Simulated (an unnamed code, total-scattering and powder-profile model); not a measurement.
## Cell from a noisy scan: Na2RuCl4

Simulated profile: kinematic lines, pseudo-Voigt shape with a Gaussian part from the instrument and a Lorentzian part 0.9λ/(D cos θ) + 4ε tan θ from the sample; no absorption or asymmetry.

Set-up: Co Kα1+Kα2 X-rays, λ = 1.789 Å (Kα1); 5° to 70° in steps of 0.02°; instrument width H² = U tan²θ + V tan θ + W with U = 0.0141, V = -0.0061, W = 0.00914 deg²; strongest peak 3000 counts, Poisson noise, background 2 % of it at low angle. The phase is pure Na2RuCl4. The structure is made up (other elements in a known structure type) and was relaxed with DFT (r2SCAN) in that symmetry; it need not be stable. Peaks picked from the smoothed scan:

```csv
2θ (°),height,FWHM (°)
14.595,100.0,0.101
22.744,87.6,0.113
29.425,9.2,0.122
30.612,35.8,0.132
30.944,15.4,0.128
43.208,29.3,0.157
43.824,44.0,0.156
44.775,17.0,0.160
46.430,13.4,0.162
49.924,14.9,0.126
53.660,5.0,0.195
54.598,6.4,0.095
55.203,7.6,0.118
57.620,2.8,0.108
61.044,2.2,0.233
63.226,15.5,0.118
63.380,8.2,0.050
63.704,12.0,0.111
63.859,5.8,0.059
64.442,18.9,0.109
64.597,9.5,0.062
65.754,4.3,0.122
68.574,2.8,0.114
```

Picked widths are read at half the prominence, so those of peaks with close neighbours or at the end of the range are artefacts. Some picked peaks are Kα2 partners.

**Task.** Index the well-separated peaks and refine the cell.

On tetragonal axes (1/d² = (h² + k²)/a² + l²/c²) the peaks free of neighbours at other d are 14.595° = 002, 22.744° = 101, 29.425° = 004, 30.612° = 110, 30.944° = 103, 43.824° = 200, 44.775° = 006, 46.430° = 202, 49.924° = 211, 53.660° = 204, 54.598° = 213, 55.203° = 116, 57.620° = 107, 61.044° = 008, 63.226° = 215, 63.704° = 220, 64.442° = 206, 65.754° = 222. Least squares on the picked positions gives a = 4.7940 Å, c = 14.0912 Å, r.m.s. 0.0067° in 2θ. The other picked peaks are weak, overlap or lie at the end of the range, and are left out of the fit. Where Kα1 and Kα2 aren't resolved the maximum lies above the Kα1 position, which biases the cell low.

The simulation used a = 4.7941 Å, c = 14.0922 Å in I4/mmm, with an ideal sample; 23 lines above 0.2 % of the strongest lie in the range and 23 maxima were picked. The fitted edges miss the true ones by up to 0.0010 Å.

All indices obey h+k+l=2n, so the lattice is body-centred (I). The space group sets no further condition on zones or rows. Absences alone leave I4, I-4, I4/m, I422, I4mm, I-4m2, I-42m and I4/mmm; intensities must choose among them.

Cost of the run (unnamed code, cell relaxation, r2SCAN, Na2RuCl4, 7 atoms, k-mesh 8×8×8, cutoff 500 eV): 26 s of wall time on 4 threads of Intel Xeon 6975P-C (Granite Rapids), shared host.

[Logs are printed without paths, hosts, clocks, repeated set-up lines and the standing remarks that a program may print on its own settings, such as how far it seeks lower states.]

[A formula made up here can match a known compound.]
